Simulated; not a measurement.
# A thicker film of SrGeO3 (001), SrO faces from two thinner ones

In a field along its normal an insulating film takes a dipole p. Written as a length, p/(ε₀AE), it should grow by 1 − 1/ε for each ångström added.

Set-up. Plane waves with PAW datasets (the program's set soft_2), PBEsol; perovskite films relaxed at a bulk in-plane lattice constant near the measured one, then held in weak fields of both signs with a dipole correction (A is the cell's area, E the outer field).

| run | distance between the outer atoms (Å) | p/(ε₀AE) (Å) |
| --- | --- | --- |
| 2 units | 7.622 | 8.155 |
| 3 units | 11.430 | 11.176 |
| 5 units | 19.043 | ? |

**Question.** What value belongs in the row marked “?”, and how far can the other rows tell?

Two rows fix a line: slope = (11.176 − 8.155) / (11.430 − 7.622) = 0.7933, intercept 2.1085. That slope means ε = 1/(1 − 0.7933) = 4.84. At 19.043 it gives 0.7933 × 19.043 + 2.1085 = 17.215 Å, beyond the rows fitted. Rounding of the rows alone allows about ±0.004 Å there; two rows can't show whether the line holds.

The run itself gives 17.247 Å: a miss of +0.032 Å, or 0.2 % of the value. The length is met to within 1 %, though ε is more sensitive than the length: the two thickest films give ε = 4.94.

**Limits.** This is the electronic response alone. A unit is one step of the cut along the normal (a plane, a pair of planes or a cell), and the layers relax along it, away from their bulk spacing where the functional's lattice constant differs from the one held.

Wall times in the study that this comes from, which may hold more runs than are used here (PBEsol, k-mesh 10×10×1, cutoff 420 eV), all on 4 threads of Arm Neoverse V1, shared host:

| run | formula | atoms | runs | wall time |
| --- | --- | --- | --- | --- |
| relaxation of atoms | Sr3Ge2O7 | 12 | 3 | 82 s to 2.4 min each |
| SCF | Sr3Ge2O7 | 12 | 2 | 28 to 29 s each |
| relaxation of atoms | Sr4Ge3O10 | 17 | 1 | 3.9 min |
| SCF | Sr4Ge3O10 | 17 | 2 | 50 s each |
| relaxation of atoms and DOS | Sr6Ge5O16 | 27 | 1 | 11 min |
| SCF | Sr6Ge5O16 | 27 | 2 | 2.1 min each |
| relaxation of atoms | Sr6Ge5O16 | 27 | 2 | 5.9 to 6 min each |
